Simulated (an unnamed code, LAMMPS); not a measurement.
# Liquid sulfolane at 280 K (120 atoms): cost and accuracy of settings, part 2 of 2

One fixed geometry of liquid sulfolane at 280 K (120 atoms) is solved on a ladder of settings. A setting counts as converged where the r.m.s. difference of forces stays under 1 % of the r.m.s. force.

unnamed code; Kohn-Sham DFT, PBE+D4, PAW (set soft_2), plane waves.

The cell: 16 O, 8 S, 32 C and 64 H. The network of contacts between molecules at the start is that of the classical potential that made the cell. The density was typed from a rule of thumb and may lie off the real one at this temperature. Only the Γ point is sampled, in a cell whose shortest periodic width is 11 Å.

So far. Step 10 (Accuracy high): Forces differ from the reference by 0.015 meV/Å r.m.s., 0.0018 % of their size, well within a tolerance of 1 %. Step 11 (Functional r2SCAN+D4 (500 eV)): Forces differ from the reference by 200 meV/Å r.m.s., 24 % of their size; the pressure by -2.0 GPa and the gap by +0.51 eV. It took 37 s and 11 cycles; the reference's time can't be set against it, since the two runs asked for unlike analyses.

## 13. The reference in detail

The comparisons rest on this run, so its electronic structure is set out here.

Length of the force by element:

```csv
element,coordination,atoms,mean length of the force (eV/Å),spread,least,most
C,all,32,1.70,0.725,0.300,3.14
H,all,64,0.920,0.436,0.264,2.02
O,all,16,1.32,0.750,0.171,2.55
S,all,8,2.02,0.950,0.561,3.28
```

Löwdin charges by element (they lack the spilled electrons, 0.051 e an atom on average):

```csv
element,coordination,atoms,mean charge (e),spread,least,most
C,all,32,-0.363,0.0993,-0.484,-0.248
H,all,64,0.206,0.0179,0.161,0.243
O,all,16,-0.757,0.0095,-0.778,-0.741
S,all,8,2.09,0.0196,2.04,2.12
```

Density of states as counts of states in windows of 1 eV (from the Fermi level), total and the larger projections:

```csv
from (eV),to (eV),total,C p,O p,H s,S p,C s
-18,-17,15.7,1.8,0.0,2.4,1.5,8.6
-17,-16,0.0,0.0,0.0,0.0,0.0,0.0
-16,-15,2.2,0.3,0.0,0.5,0.2,1.3
-15,-14,17.1,2.1,0.1,3.4,1.6,8.9
-14,-13,12.6,2.3,0.3,1.8,1.2,4.2
-13,-12,0.0,0.0,0.0,0.0,0.0,0.0
-12,-11,13.2,4.1,0.3,3.4,1.3,3.7
-11,-10,18.8,5.2,1.7,4.1,0.5,3.7
-10,-9,6.2,3.5,0.6,1.0,0.7,0.0
-9,-8,26.0,11.8,4.6,3.6,2.8,0.2
-8,-7,43.5,16.5,11.2,7.4,4.6,0.8
-7,-6,21.9,9.0,5.7,3.4,2.4,0.4
-6,-5,41.2,25.5,4.4,9.9,0.2,0.4
-5,-4,37.7,15.1,14.3,6.6,0.1,0.3
-4,-3,36.4,4.7,27.6,2.5,0.4,0.2
-3,-2,11.1,3.9,5.9,0.7,0.1,0.2
-2,2,0.0,0.0,0.0,0.0,0.0,0.0
2,3,3.5,0.4,0.2,1.2,0.3,0.5
3,4,24.3,3.4,2.4,5.6,3.9,1.9
4,5,38.8,6.9,3.4,8.0,6.3,2.5
```

Between -25 and -18 eV lie 32 more states.

The levels nearest the highest filled one (over half full), pooled over k-points and spins:

```csv
level less the highest filled one (eV),occupation
-0.219,2
-0.186,2
-0.166,2
-0.114,2
-0.105,2
0,2
5.59,0
5.70,0
5.92,0
5.98,0
6.07,0
6.11,0
```

ELF in the bc plane at fractional x = 0.251, with atoms of H and O and S and C within 0.2 Å of it. It is the smooth field of the valence electrons, not physical close to the nuclei.

Ten even steps from '_' (0.01 × 1e-1) to '@' (9.95 × 1e-1), each cell a mean:
```
%%@@##..__..++++--________________..____________________..++
@@@@@@++____..::..______==++==::________________........--%%
@@@@@@++______________::%%@@@@##::______....::::--==++++++%%
####++..______________..%%@@@@**..____::++******++**%%%%##++
****--::--::____________--==--..______==########**++##%%##++
##**++**%%%%==________________..--::__--##%%######==++====**
++--==##%%%%==____====::____::##@@%%....++####**==--::....--
**++++****++..__++@@@@##--..==%%@@%%==__..--==::..________--
==++==--::..__::%%@@@@%%++++****####==..__________....____::
......________..**%%%%==--%%%%++**%%%%**::______......______
________________..==**==--####**%%@@@@@@**__________________
____________..::--++%%@@##==--==##@@@@@@==________..------..
::________::##%%%%##++++**==..__--****==..____..==**%%%%%%**
--________--@@@@@@@@==--%%##==________________--##%%##**%%##
--..______..%%@@@@%%**%%@@@@%%==______________::**%%**++##**
==::....____::####++==##@@@@%%==________________..==**####++
**++====::______..__..--**++--__________++####--..::====..::
######**==..__________________________..%%@@@@@@****%%##--==
**######==..________________::--==--____**@@@@@@##**####++++
==****++--________________--**##%%##--__::##%%##**##**==::::
::--==--..______________..++%%%%%%%%##::__..--**@@@@@@++..__
________________________::**%%**++%%%%==____::##@@@@@@##..__
________________________..++##%%%%%%##==______==%%%%%%==____
..::..____..====::________..--++****==..________......______
```
Columns run along b (10.8 Å), rows up along c (10.8 Å). Atoms in or near the plane, at fractional coordinates: H at (0.03, 0.90), O at (0.90, 0.41), S at (0.95, 0.29), H at (0.74, 0.24), H at (0.84, 0.11), O at (0.53, 0.10), C at (0.36, 0.44), C at (0.39, 0.58), H at (0.27, 0.42), H at (0.59, 0.54).

Electrostatic potential energy in the bc plane at fractional x = 0.251, with atoms of H and O and S and C within 0.2 Å of it. With pseudopotentials it is smooth inside the atoms' cores, unlike the true potential.

Ten even steps from '_' (-40 eV) to '@' (7 eV), each cell a mean:
```
@@@@@@@@@@@@@@@@@@@@@@@@@@@@@@@@@@@@@@@@@@@@@@@@@@@@@@@@@@@@
**++%%@@@@@@@@@@@@@@@@@@@@@@@@@@@@@@@@@@@@@@@@@@@@@@@@@@@@%%
----%%@@@@@@@@@@@@@@@@@@@@%%%%@@@@@@@@@@@@@@@@%%####%%%%##++
::##%%@@@@@@@@@@@@@@@@@@@@%%%%@@@@@@@@@@@@@@##**--::++**--__
==##%%@@@@@@@@@@@@@@@@@@@@@@@@@@@@@@@@@@@@==......__--**++::
**==++##@@@@@@@@@@@@@@@@@@@@@@@@@@@@@@@@%%--__..----++##%%##
::____++%%@@@@@@@@@@@@@@@@@@@@@@%%%%@@@@@@%%**##%%##%%%%%%%%
++..::**@@@@@@@@@@%%%%%%@@@@@@%%##%%@@@@@@@@@@@@@@@@@@@@@@%%
%%##%%@@@@@@@@@@@@**++++++####++++%%@@@@@@@@@@@@@@@@@@@@@@@@
@@@@@@@@@@@@@@@@@@%%--____--==__..**%%@@@@@@@@@@@@@@@@@@@@@@
@@@@@@@@@@@@@@@@@@%%==____==**====----%%@@@@@@@@@@@@@@@@@@@@
@@@@@@@@@@@@@@@@@@%%**==++##%%%%%%****%%@@@@@@@@@@@@@@@@@@@@
@@@@@@@@@@@@@@%%##++..__==%%@@@@@@@@@@@@@@@@@@@@@@@@##**%%@@
@@@@@@@@@@@@%%==..--____::##@@@@@@@@@@@@@@@@@@@@@@**..__--@@
%%@@@@@@@@@@@@**++##++==--++%%@@@@@@@@@@@@@@@@@@@@**..__::##
++%%@@@@@@@@@@@@@@@@@@%%**##@@@@@@@@@@@@@@@@@@@@@@%%++....::
::##@@@@@@@@@@@@@@@@@@@@@@@@@@@@@@@@@@@@@@@@@@@@@@%%==__..__
::**%%@@@@@@@@@@@@@@@@@@@@@@@@@@@@@@@@@@@@##==##%%##++..____
**##%%@@@@@@@@@@@@@@@@@@@@@@@@@@@@@@@@@@@@**::**====**++====
@@@@@@@@@@@@@@@@@@@@@@@@@@@@@@@@@@@@@@@@@@@@%%##----##%%%%%%
@@@@@@@@@@@@@@@@@@@@@@@@@@@@##::::++@@@@@@@@@@%%**--**%%@@@@
@@@@@@@@@@@@@@@@@@@@@@@@@@@@++____::@@@@@@@@@@@@**..++@@@@@@
@@@@@@@@@@@@@@@@@@@@@@@@@@@@%%==--**@@@@@@@@@@@@@@%%%%@@@@@@
@@@@@@@@@@@@@@@@@@@@@@@@@@@@@@@@@@@@@@@@@@@@@@@@@@@@@@@@@@@@
```
Columns run along b (10.8 Å; values clipped at the 3rd and 97th percentile), rows up along c (10.8 Å). Atoms in or near the plane, at fractional coordinates: H at (0.03, 0.90), O at (0.90, 0.41), S at (0.95, 0.29), H at (0.74, 0.24), H at (0.84, 0.11), O at (0.53, 0.10), C at (0.36, 0.44), C at (0.39, 0.58), H at (0.27, 0.42), H at (0.59, 0.54).

Mean Löwdin charges: C -0.36, H +0.21, O -0.76, S +2.09 e (they miss 1.8 % of the electrons, so they add up to more than the cell's charge). The largest share in the top eV of filled states is O p (72 % of the projected weight), and in the lowest eV of empty states H s (31 % of the projected weight).

## 14. Local order

Bonds and neighbours are counted at the geometry of the runs.

Density 1.26 g/cm³, 10.56 Å³ an atom.

Pair distribution functions g(r), in bins of 0.2 Å:

```csv
r (Å),total,H-H,H-C,H-O,H-S,C-C,C-O
1.00,2.08,0.00,7.35,0.00,0.00,0.00,0.00
1.20,1.65,0.00,5.80,0.00,0.00,0.00,0.00
1.40,0.69,0.00,0.00,0.00,0.00,2.26,0.00
1.60,0.62,0.18,0.00,0.00,0.00,8.00,0.00
1.80,0.98,2.22,0.00,0.00,0.00,0.00,0.00
2.00,0.32,0.07,1.04,0.00,0.00,0.00,0.00
2.20,1.35,0.65,3.92,0.00,0.76,0.00,0.00
2.40,1.12,1.55,0.09,0.67,4.79,2.72,0.00
2.60,1.54,1.95,0.46,2.15,0.00,0.86,3.69
2.80,0.82,0.98,0.57,1.96,0.25,0.27,0.79
3.00,0.77,1.22,0.36,1.30,1.62,0.00,0.32
3.20,0.62,0.51,0.84,1.24,0.39,0.00,0.38
3.40,1.11,0.47,1.57,2.07,0.60,0.00,2.66
3.60,0.92,0.83,0.84,0.84,1.90,0.00,2.25
3.80,0.91,1.33,0.69,0.61,1.50,0.47,1.29
4.00,0.85,1.12,0.60,0.80,0.99,0.80,1.24
4.20,0.80,0.74,0.78,0.97,0.88,0.78,0.56
4.40,0.99,0.94,0.80,1.62,0.71,0.92,0.87
4.60,0.98,0.93,1.11,1.02,0.61,0.84,0.83
4.80,0.90,0.80,0.90,0.81,1.23,0.85,1.11
5.00,1.01,0.84,1.16,0.96,1.14,1.15,0.79
5.20,1.05,1.16,1.06,0.84,1.33,0.83,0.80
```

Bonds by pair of elements; cutoffs follow the first minimum of g(r), held within bounds set by covalent radii, and pairs that aren't listed don't count as bonded:

```csv
pair A-B,cutoff (Å),bonds,mean length (Å),spread (Å),shortest (Å),B about A,A about B
H-C,1.34,64,1.10,0.027,1.04,1,2
C-C,1.85,24,1.52,0.028,1.45,1.5,1.5
C-S,2.21,16,1.79,0.033,1.73,0.5,2
O-S,1.88,16,1.45,0.021,1.42,1,2
```

How many atoms have how many bonded neighbours:

```csv
element,mean,1,4
C,4,0,32
H,1,64,0
O,1,16,0
S,4,0,8
```

Rings of the network by King's shortest-path rule, up to 12 atoms, one path for each pair of neighbours; H, halogens, alkali and alkaline-earth atoms are left out, and the last column divides by all other atoms, bonded or not:

```csv
ring size (atoms),rings,per network atom
5,8,0.143
```

By these cutoffs all C atoms have 4, all H atoms have 1, all O atoms have 1 and all S atoms have 4 bonded neighbours. All rings counted have 5 atoms.

A closer look about S2, which bears the longest force: 9 atoms, nearest first, numbered in the order of the input, with positions taken from that point.

```csv
atom,x,y,z,distance (Å),bonds,Löwdin charge (e),Fx,Fy,Fz (eV/Å)
S2,0.00,0.00,0.00,0.00,4,2.04,-1.88,2.64,0.51
O1,0.95,-1.00,-0.35,1.42,1,-0.74,1.52,-2.03,-0.28
O3,-1.03,-0.25,1.04,1.48,1,-0.75,1.07,0.08,-0.68
C7,-0.85,0.63,-1.49,1.83,4,-0.46,-0.90,-1.27,0.33
C4,0.95,1.58,0.29,1.87,4,-0.45,-1.62,0.47,-0.02
H14,-1.91,0.27,-1.43,2.40,1,0.20,0.42,0.57,0.29
H9,0.38,2.16,1.05,2.43,1,0.20,0.39,-0.43,-0.04
H15,-0.50,0.09,-2.37,2.43,1,0.23,0.61,0.20,0.00
H8,1.96,1.36,0.62,2.46,1,0.22,0.40,-0.10,0.11
```

The column of bonds counts only the pairs H-C within 1.34 Å, C-C within 1.85 Å, C-S within 2.21 Å, O-S within 1.88 Å; other neighbours, such as metal atoms beside each other in a compound, aren't counted, and periodic images can show an atom twice.

## 15. What came out

* free energy per atom: -211.2061 eV/atom
* pressure: 2.027 GPa
* r.m.s. force component: 0.8369 eV/Å
* gap (highest filled to lowest empty level): 5.586 eV
* wall time of the 9 DFT runs: 7.8 min

**Reading.** Tightening the reference moves its forces by 0.0018 % with the preset high at the same cutoff, within the tolerance. No finished run tests a higher cutoff or a denser k-mesh on its own, so convergence there is open. Of the other numerical variants, support functions low (0.66 %) stays within 1 % of the reference; cutoff 300 eV (8.3 %) lies over 1 %. Among the changes of functional, dispersion, potentials or spin set against this reference that can be judged, functional PBE0+D4 moves the forces most, by 287 meV/Å r.m.s. (34 %). Left aside here: spin polarised (0.02 meV/Å). At 120 atoms the run with support functions low takes roughly 5.5 times the time of plane waves (whose run also made extra analyses, so the like-for-like ratio is larger), in 11 SCF cycles against 10. Differences between support functions and plane waves include what basis error the plane-wave run still has. The gap changes by +2.17 eV with PBE0 (besides, the parameters of the dispersion term change with the functional).

Filled and empty levels are parted by 5.59 eV (at Γ alone); a semilocal functional tends to put such gaps too low. In a disordered cell it changes from sample to sample and from frame to frame. Counting bonds as in the table, all C atoms have 4, all H atoms have 1, all O atoms have 1 and all S atoms have 4 bonded neighbours.

Caveats: In the spin-polarised runs the search for a state of lower energy was switched off. The force components of 0.84 eV/Å r.m.s. come partly from thermal motion and partly from the difference between the classical potential and DFT, above all in bond lengths inside molecules. The pressure of 2.0 GPa is that of one thermal frame, in which the classical model's bond lengths enter as well as the volume, without the kinetic term and with the strain of bonds inside molecules.

Measured cost of this study's runs, whether or not they are used above (H8C4SO2, 120 atoms), on shared hosts:

| program | run | level | k-mesh | cutoff | hardware | runs | wall time |
| --- | --- | --- | --- | --- | --- | --- | --- |
| unnamed code | SCF and DOS | PBE+D4 | 1×1×1 | 420 eV | 4 threads of Arm Neoverse V2 | 2 | 15 to 16 s each |
| unnamed code | SCF and DOS (altered settings) | PBE+D4 | 1×1×1 | 300 eV | 4 threads of Arm Neoverse V2 | 1 | 10 s |
| unnamed code | SCF and DOS | PBE+D4, low-accuracy support functions | 1×1×1 | 420 eV | 4 threads of Arm Neoverse V2 | 1 | 80 s |
| unnamed code | SCF and DOS | PBE0+D4 | 1×1×1 | 420 eV | 4 threads of Arm Neoverse V2 | 1 | 2.7 min |
| unnamed code | SCF and DOS | r2SCAN+rVV10 | 1×1×1 | 500 eV | 4 threads of Arm Neoverse V2 | 1 | 1.9 min |
| unnamed code | SCF and DOS | BLYP+D4 | 1×1×1 | 420 eV | 4 threads of Arm Neoverse V2 | 1 | 20 s |
| unnamed code | SCF and DOS | PBE+D4, spin-polarised | 1×1×1 | 420 eV | 4 threads of Arm Neoverse V2 | 1 | 16 s |
| unnamed code | SCF and DOS | r2SCAN+D4 | 1×1×1 | 500 eV | 4 threads of Arm Neoverse V2 | 1 | 37 s |

[Logs are printed without paths, hosts, clocks, repeated set-up lines and the standing remarks that a program may print on its own settings, such as how far it seeks lower states.]

[Hosts, paths, dates, database ids (printed as entryN), source tags and the programs' standing remarks are cut or masked in the printed files.]
